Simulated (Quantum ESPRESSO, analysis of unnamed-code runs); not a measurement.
Entries from a set of simulations; values are calculated unless marked as measured.

### NaCl (Fm-3m):H_Cl (0), modes by finite differences (Quantum ESPRESSO)

The cell holds 64 atoms: 32 Na, 31 Cl and 1 H. Cell: a = 11.216 Å, b = 11.216 Å, c = 11.216 Å, α = 90.0°, β = 90.0°, γ = 90.0°. It derives from NaCl. Nearest the centre at fractional (0.250, 0.500, 0.500): H31 at 0.01 Å, Na12 at 2.68 Å, Na27 at 2.68 Å, Na25 at 2.69 Å, Na19 at 2.69 Å, Na28 at 2.69 Å, Na57 at 2.69 Å, Cl53 at 3.94 Å.

* method: Quantum ESPRESSO plane-wave DFT, PBEsol, GBRV 1.5 PBEsol potentials; relaxation of all atoms of a defect supercell at fixed charge in a uniform background (and 2 further levels or steps)
* program: Quantum ESPRESSO 7.5 and analysis of the unnamed code runs 0.2.0
* settings of one run: cutoff 612.256 eV, 261 bands, valence Na: 9.0, Cl: 7.0, H: 1.0 e, potential kinds Na: us, Cl: us, H: us
* cost: 43 runs, 57 min in all on 4 MPI ranks of Arm Neoverse V2, shared host (the runs of this entry)
* notes: The program’s warnings: negative rho. Limits: harmonic modes at zero temperature, one cell at the zone centre, and PBEsol’s own bond lengths, which move frequencies by a few per cent; hydrogen in a bridge or a short hydrogen bond is strongly anharmonic, and modes on the outer displaced atoms depend on the cut.
* atoms displaced: 7
* highest modes: 505 (3 modes), 181 (3 modes), 161 (6 modes) cm⁻¹
* highest mode lies on: H31, share 0.98

The highest mode lies at 505 cm⁻¹, with a share of 0.98 on H31. In the relaxed cell the nearest neighbours of H31 are Na27 at 2.68 Å, Na25 at 2.68 Å and Na12 at 2.68 Å.

[Hosts, paths, dates, database ids (printed as entryN), source tags and the programs' standing remarks are cut or masked in the printed files.]
